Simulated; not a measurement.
# Ta2NF2 monolayer: following an unstable mode

Wanted: the energy along a soft mode of Ta2NF2 monolayer and the structure at the end.

Calculated with an electronic-structure code; DFT PBE, scalar-relativistic, plane waves, PAW; PAW set soft_1.

Report form: the programs' logs are mostly left out.

## 1. The starting structure

The cell holds 5 atoms: 1 N, 2 Ta and 2 F. Its edges and angles: a = 3.302 Å, b = 3.302 Å, c = 33.200 Å, α = 90.0°, β = 90.0°, γ = 120.0°. Vacuum lies along c.

## 2. Response at finite wavevector

The cell comes from relaxations at this level that are not shown. Stability and thermal properties need the whole zone. Linear response on a 6×6×1 q mesh gives force constants as far as a supercell of that size would.

input.yaml reads:

```yaml
crystal:
  lattice:
    - [3.3022391433, 0.0, 0.0]
    - [-1.6511195716, 2.8598229874, 0.0]
    - [0.0, 0.0, 33.2]
  atoms:
    - { symbol: "N", position: [0.0, 0.0, 0.3012048193] }
    - { symbol: Ta, position: [0.3333333333, 0.6666666667, 0.3310625351] }
    - { symbol: Ta, position: [0.6666666667, 0.3333333333, 0.2713471035] }
    - { symbol: F, position: [0.6666666667, 0.3333333333, 0.3711747579] }
    - { symbol: F, position: [0.3333333333, 0.6666666667, 0.2312348807] }
  periodic: [true, true, false]
kpoints:
  mp_grid: { grid: [12, 12, 1] }
hamiltonian:
  xc: pbe
  pseudopotentials: { kind: paw, paw: { folder: soft_1 } }
scf:
  occupations: { method: methfessel_paxton, width: 0.2 }
output:
  eigenvalues: true
phonons:
  method: dfpt
  qmesh: [6, 6, 1]
  temperatures: { t_max: 1000, t_step: 50 }
  qpath:
    path:
      - [0.0, 0.0, 0.0]
      - [0.5, 0.0, 0.0]
      - [0.33333333, 0.33333333, 0.0]
      - [0.0, 0.0, 0.0]
    npoints: 10
```

Started as:

```console
$ dft run input.yaml --threads 8 --pin off --max-ram 16384MiB --backend cpu --events-out ev --progress --plain --runs-dir out
```

Elapsed: 18 min, on 8 threads of Arm Neoverse V2, shared host; peak memory 3.1 GiB; 2.3 h of CPU time.

This step gave:

- gap on the k-mesh: 0 eV
- sum-rule residual before enforcement: 6.15e-5 eV/Å²
- lowest frequency on the path: -122.5 cm⁻¹
- point group: -3m
- highest frequency on the path or at a solved wavevector: 608.5 cm⁻¹
- area per atom: 1.889 Å²
- highest optical mode at the zone centre (no LO-TO term): 608.5 cm⁻¹
- lowest optical zone-centre mode: 105.1 cm⁻¹
- lowest mode on the q mesh (acoustic modes at Γ apart): -122.5 cm⁻¹

Frequencies (cm⁻¹) solved at each irreducible wavevector; negative means imaginary. Frequencies by wavevector, by row:

```
q in reciprocal lattice units  star  mode 1  mode 2  mode 3  mode 4  mode 13  mode 14  mode 15
                        0 0 0     1       0       0       0   105.1    425.9    608.5    608.5
                   0 0.1667 0     6   -66.3   -21.2    30.7    93.3    400.1    594.9    603.5
                   0 0.3333 0     6   -72.9   -35.9    94.7   101.9      397    600.5    607.5
                     0 -0.5 0     3  -122.5   -45.1    99.2   123.4      402    585.6    600.1
              0.1667 0.1667 0     6   -75.9   -38.8    76.7    89.6    388.5    603.9    604.7
              0.1667 0.3333 0    12  -101.3   -82.6    63.1     120    396.2    593.4    604.8
              0.3333 0.3333 0     2   -95.2   -72.6   -72.6     141    396.1    606.6    606.6
```

Interpolated from a 6×6×1 q mesh. Phonon branches along the path, in cm⁻¹:

```
  point  branch 1  branch 2  branch 3  branch 4  branch 12  branch 13  branch 14  branch 15
      Γ         0         0         0       105        359        426        608        608
halfway       -57       -34        69        99        330        393        599        606
      M      -122       -45        99       123        319        402        586        600
halfway      -107       -88        53       128        316        398        589        605
      K       -95       -73       -73       141        310        396        607        607
halfway       -76       -39        77        90        327        388        604        605
      Γ         0         0         0       105        359        426        608        608
```

Symmetry leaves 7 wavevectors to solve. The lowest mode among them, the acoustic zeros apart, lies at q = (0, -0.5, 0) and is imaginary, 122.5i cm⁻¹, so the energy falls along it.

## 3. The mode frozen in, largest atomic shift 0 Å

The mode followed lies at q = (0, -0.5, 0) with frequency 122.5i cm⁻¹, the softest among the wavevectors solved. At small amplitude the distorted cell has space group no. 11 by a symmetry search on the positions. The undistorted cell that holds it gives the zero of energy on the same k mesh.

System of this step: Ta2NF2 monolayer. The cell holds 10 atoms: 2 N, 4 Ta and 4 F. Its edges and angles: a = 3.302 Å, b = 5.720 Å, c = 33.200 Å, α = 90.0°, β = 90.0°, γ = 90.0°. It derives from Ta2NF2. Vacuum lies along c.

input.yaml reads:

```yaml
crystal:
  lattice:
    - [3.3022391433, 0.0, 0.0]
    - [0.0, 5.7196459749, 0.0]
    - [0.0, 0.0, 33.2]
  atoms:
    - { symbol: "N", position: [0.5, 0.5, 0.3012048193] }
    - { symbol: "N", position: [0.0, 0.0, 0.3012048193] }
    - { symbol: Ta, position: [0.0, 0.3333333333, 0.3310625351] }
    - { symbol: Ta, position: [0.5, 0.8333333333, 0.3310625351] }
    - { symbol: Ta, position: [0.5, 0.1666666667, 0.2713471035] }
    - { symbol: Ta, position: [1.0, 0.6666666667, 0.2713471035] }
    - { symbol: F, position: [0.5, 0.1666666667, 0.3711747579] }
    - { symbol: F, position: [1.0, 0.6666666667, 0.3711747579] }
    - { symbol: F, position: [0.0, 0.3333333333, 0.2312348807] }
    - { symbol: F, position: [0.5, 0.8333333333, 0.2312348807] }
  periodic: [true, true, false]
kpoints:
  mp_grid: { grid: [12, 6, 1] }
hamiltonian:
  xc: pbe
  pseudopotentials: { kind: paw, paw: { folder: soft_1 } }
scf:
  occupations: { method: methfessel_paxton, width: 0.2 }
output:
  forces: true
  stress: true
  eigenvalues: true
```

Wall time 12 s (8 threads); peak memory 2.2 GiB; 96 s of CPU time.

This step gave:

```yaml
energy_from_the_undistorted_cell: 0 meV/atom
```

## 4. The mode frozen in, largest atomic shift 0.22 Å

The atoms are moved along the unstable eigenvector, the largest shift by 0.22 Å, with the cell fixed.

input.yaml, the sections that differ from step 3:

```yaml
crystal:
  lattice:
    - [3.3022391433, 0.0, 0.0]
    - [0.0, 5.7196459749, 0.0]
    - [0.0, 0.0, 33.2]
  atoms:
    - { symbol: "N", position: [0.5, 0.4907116275, 0.294774424] }
    - { symbol: "N", position: [0.0, 0.0092883725, 0.3076352146] }
    - { symbol: Ta, position: [0.0, 0.3464766875, 0.3308596976] }
    - { symbol: Ta, position: [0.5, 0.8201899792, 0.3312653725] }
    - { symbol: Ta, position: [0.5, 0.1535233125, 0.271549941] }
    - { symbol: Ta, position: [1.0, 0.6798100208, 0.2711442661] }
    - { symbol: F, position: [0.5, 0.1712274949, 0.3688053491] }
    - { symbol: F, position: [1.0, 0.6621058384, 0.3735441667] }
    - { symbol: F, position: [0.0, 0.3287725051, 0.2336042895] }
    - { symbol: F, position: [0.5, 0.8378941616, 0.2288654719] }
  periodic: [true, true, false]
# kpoints, hamiltonian, scf, output: as in step 3
```

Elapsed: 12 s, on 8 threads; peak memory 2.2 GiB; 96 s of CPU time.

Numbers from this step:

* energy from the undistorted cell: -10.06 meV/atom

The energy, extrapolated to zero smearing, is -10.06 meV/atom against the undistorted cell.

## 5. Energy along the mode, all amplitudes (two of the runs are shown above)

An imaginary frequency means negative curvature, so the energy should fall and then rise again as anharmonic terms take over.

Numbers from this step:

- depth at the lowest point sampled: 10.06 meV/atom
- largest atomic shift at that point: 0.22 Å

Energy from the parent against largest atomic shift:

```
largest atomic shift (Å)  energy from the parent (meV/atom)
                   0.000                                  0
                   0.040                             -0.548
                   0.080                              -2.07
                   0.140                              -5.51
                   0.220                              -10.1
                   0.320                              -8.54
                   0.450                               19.7
```

Displacement at unit largest shift by atom:

```
atom  x (Å)   y (Å)   z (Å)   size
  N1  0.000  -0.241  -0.970  0.999
  N2  0.000   0.241   0.970  0.999
 Ta3  0.000   0.342  -0.031  0.343
 Ta4  0.000  -0.342   0.031  0.343
 Ta5  0.000  -0.342   0.031  0.343
 Ta6  0.000   0.342  -0.031  0.343
  F7  0.000   0.119  -0.358  0.377
  F8  0.000  -0.119   0.358  0.377
  F9  0.000  -0.119   0.358  0.377
 F10  0.000   0.119  -0.358  0.377
```

The lowest of the steps tried is at 0.22 Å, 10.1 meV/atom below the parent; the bottom of the well need not coincide with a step.

## 6. Relaxation from the frozen mode

Starting from the lowest point found, all atoms and the cell are let go, so that strain and other modes of the same symmetry can join in.

input.yaml, as its differences from that of step 4:

```diff
@@ -28 +28,10 @@
   eigenvalues: true
+  write_density: true
+  write_potential: true
+  elf: true
+  volumetric_format: npy
+relax:
+  adjacent_minimum: "off"
+  f_tol: 0.002
+  max_steps: 120
+  cell: { stress_2d_tol: 0.005 }
```

Run time: 6.7 min. Hardware: 8 threads; peak memory 2.2 GiB.

The steps of the relaxation (22 of 30):

```
step  energy less that of the first step (eV)  largest force component (eV/Å)  volume (Å³)
   1                                   0.0000                          0.7428       627.07
   2                                  -0.2024                          0.8678       600.70
   4                                  -0.4069                          0.7262       585.83
   5                                  -0.5090                          0.3707       578.62
   7                                  -0.5748                          0.2428       577.41
   8                                  -0.8919                          0.4553       581.10
   9                                  -1.1849                          0.9453       577.21
  11                                  -1.4798                          0.7678       581.92
  12                                  -1.5464                          0.6122       582.44
  13                                  -1.6167                          0.2748       585.47
  15                                  -1.6580                          0.1880       587.20
  16                                  -1.6642                          0.1074       585.88
  18                                  -1.6648                          0.1206       587.02
  19                                  -1.6668                          0.0054       587.28
  20                                  -1.6668                          0.0015       587.22
 22*                                  -1.6970                          0.0020       587.24
  23                                  -1.6988                          0.0324       589.51
  24                                  -1.6989                          0.0226       589.61
  26                                  -1.6989                          0.0023       589.62
  27                                  -1.6989                          0.0017       589.61
  29                                  -1.7000                          0.0013       589.72
 30*                                  -1.7000                          0.0013       589.72
```

Relaxation steps marked * repeat the geometry before them on a plane-wave basis chosen anew for their cell, so energy and pressure can jump there. Other such steps can lie between the rows shown.

Forces are held to the 4 operations that the run works with; a distortion that breaks them can't arise in this run.

```
cell as run  before  after   change
      a (Å)   3.302  2.828  -14.3 %
      b (Å)   5.720  6.280   +9.8 %
```

The atoms that moved most (Å, along periodic axes as changes of fractional coordinates times the final cell, across vacuum about the mean position):

```
atom     dx      dy      dz  length
  F9  0.000  -0.950  -0.423   1.040
  F7  0.000   0.950   0.423   1.040
  N1  0.000  -0.442  -0.453   0.633
  N2  0.000   0.442   0.453   0.633
 Ta3  0.000   0.326   0.149   0.359
 Ta5  0.000  -0.326  -0.149   0.359
 F10  0.000  -0.264  -0.151   0.304
  F8  0.000   0.264   0.151   0.304
```

Final coordinates:

```
N Ta F
1.0
     2.82848    0.00000    0.00000
     0.00000    6.27990    0.00000
     0.00000    0.00000   33.20000
N Ta F
2 4 4
Direct
  0.50000 0.42035 0.28112
  0.00000 0.07965 0.32129
  0.00000 0.39839 0.33536
  0.50000 0.83811 0.33601
  0.50000 0.10161 0.26705
  0.00000 0.66189 0.26640
  0.50000 0.32248 0.38156
  0.00000 0.70414 0.37810
  0.00000 0.17752 0.22085
  0.50000 0.79586 0.22431
```

This step gave:

```yaml
area_per_atom: 1.776 Å²
```

Electrostatic potential energy in the bc plane at fractional x = 0.000, with atoms of N and Ta and F within 0.2 Å of it. With pseudopotentials it is smooth inside the atoms' cores, unlike the true potential.

Ten even steps from '0' (-38 eV) to '9' (0 eV), each cell a mean:
```
99999999999999999
99999999999999999
99999999999999999
99999999999999999
99999999999999999
99999999999999999
99999999999999999
99999999999999999
99999999999999999
99999999999999999
99999999999999999
99999999999999999
99999999999999999
99999999999999999
99999999997435899
76775211257556788
32366433466778887
87788998620002688
96213899876667899
99989999999999999
99999999999999999
99999999999999999
99999999999999999
99999999999999999
```
Columns run along b (6.3 Å; values clipped at the 3rd and 97th percentile), rows up along c (33.2 Å). Atoms in or near the plane, at fractional coordinates: N at (0.08, 0.32), Ta at (0.40, 0.34), Ta at (0.66, 0.27), F at (0.70, 0.38), F at (0.18, 0.22).

ELF in the bc plane at fractional x = 0.000, with atoms of N and Ta and F within 0.2 Å of it. It is the smooth field of the valence electrons, not physical close to the nuclei.

Values, 13 rows by 16 columns, each cell a mean:
```
0.00 0.00 0.00 0.00 0.00 0.00 0.00 0.00 0.00 0.00 0.00 0.00 0.00 0.00 0.00 0.00
0.00 0.00 0.00 0.00 0.00 0.00 0.00 0.00 0.00 0.00 0.00 0.00 0.00 0.00 0.00 0.00
0.00 0.00 0.00 0.00 0.00 0.00 0.00 0.00 0.00 0.00 0.00 0.00 0.00 0.00 0.00 0.00
0.00 0.00 0.00 0.00 0.00 0.00 0.00 0.00 0.00 0.00 0.00 0.00 0.00 0.00 0.00 0.00
0.00 0.00 0.00 0.00 0.00 0.00 0.00 0.00 0.00 0.00 0.00 0.00 0.00 0.00 0.00 0.00
0.00 0.00 0.00 0.00 0.00 0.00 0.00 0.00 0.00 0.00 0.00 0.00 0.00 0.00 0.00 0.00
0.00 0.00 0.00 0.00 0.00 0.00 0.00 0.00 0.00 0.00 0.00 0.00 0.00 0.00 0.00 0.00
0.00 0.00 0.00 0.00 0.01 0.01 0.01 0.01 0.03 0.20 0.32 0.34 0.33 0.23 0.07 0.01
0.51 0.39 0.50 0.39 0.25 0.47 0.43 0.49 0.37 0.34 0.51 0.52 0.53 0.39 0.24 0.41
0.39 0.44 0.46 0.39 0.26 0.12 0.09 0.13 0.27 0.53 0.48 0.50 0.45 0.24 0.32 0.39
0.17 0.40 0.43 0.42 0.42 0.27 0.06 0.01 0.01 0.02 0.02 0.01 0.01 0.01 0.00 0.01
0.00 0.00 0.00 0.00 0.00 0.00 0.00 0.00 0.00 0.00 0.00 0.00 0.00 0.00 0.00 0.00
0.00 0.00 0.00 0.00 0.00 0.00 0.00 0.00 0.00 0.00 0.00 0.00 0.00 0.00 0.00 0.00
```
Columns run along b (6.3 Å), rows up along c (33.2 Å). Atoms in or near the plane, at fractional coordinates: N at (0.08, 0.32), Ta at (0.40, 0.34), Ta at (0.66, 0.27), F at (0.70, 0.38), F at (0.18, 0.22).

Valence density in the bc plane at fractional x = 0.000, with atoms of N and Ta and F within 0.2 Å of it. It is the smooth field of the valence electrons, not physical close to the nuclei.

Ten steps, logarithmic in the rise over the least value, from '0' (0.00 × 1e0 e/Å³) to '9' (6.73 × 1e0 e/Å³), each cell a mean:
```
00000000000000000
00000000000000000
00000000000000000
00000000000000000
00000000000000000
00000000000000000
00000000000000000
00000000000000000
00000000000000000
00000000000000000
00000000000000000
00000000000000000
00000000000000000
00000000000000000
00000111125897310
45544788744675333
77754677644443334
33332222368886433
36998410123442111
02343100000000000
00000000000000000
00000000000000000
00000000000000000
00000000000000000
```
Columns run along b (6.3 Å), rows up along c (33.2 Å). Atoms in or near the plane, at fractional coordinates: N at (0.08, 0.32), Ta at (0.40, 0.34), Ta at (0.66, 0.27), F at (0.70, 0.38), F at (0.18, 0.22).

The distorted start has space group P2_1/m; the relaxation ends in P2_1/m.

## 7. Outcome

```yaml
unstable_mode_of_the_parent: q = (0, -0.5, 0), 122i cm⁻¹
depth_at_the_lowest_point_sampled: 10.1 meV/atom
largest_atomic_shift_at_that_point: 0.22 Å
space_group_reached_within_0p01_a: P2_1/m
energy_gained_over_the_parent_first_relaxation_on_the_mesh_of_the_frozen_mode: 180 meV/atom
area_per_atom_phase_reached: 1.78 Å²
```

Along this mode the structure falls into P2_1/m, 180 meV/atom below the parent. At the parent's cell the well is 10.06 meV/atom deep on the steps tried, with its lowest point at a shift of 0.22 Å. Relaxing atoms and cell changes the gain by +169.92 meV/atom against the lowest step (energies at zero smearing). Most of the total comes from this relaxation. The modes of the phase reached were not computed on this path. Of the 2 patterns followed to their end from this parent, this one reaches the lowest energy. Each path keeps the symmetry of its pattern, so a lower phase may lie along a pattern not tried. With no gap, or one that is small against the smearing, the frequencies hang on the k mesh and the smearing, most of all near Kohn anomalies. The phonon runs are without spin polarisation, although the cell has an odd electron count. In a sheet or slab the interpolated bending branch near Γ is rough, since the rotational sum rule isn't imposed. Spin-orbit coupling is left out, which can matter for the heavy elements here. A phonon run warned that its eigensolver left some bands unconverged in a pass. The starting cell was built on a prototype and not taken from a measurement.

[Logs are printed without paths, hosts, clocks, repeated set-up lines and the standing remarks that a program may print on its own settings, such as how far it seeks lower states.]

[Hosts, paths, dates, database ids (printed as entryN), source tags and the programs' standing remarks are cut or masked in the printed files.]
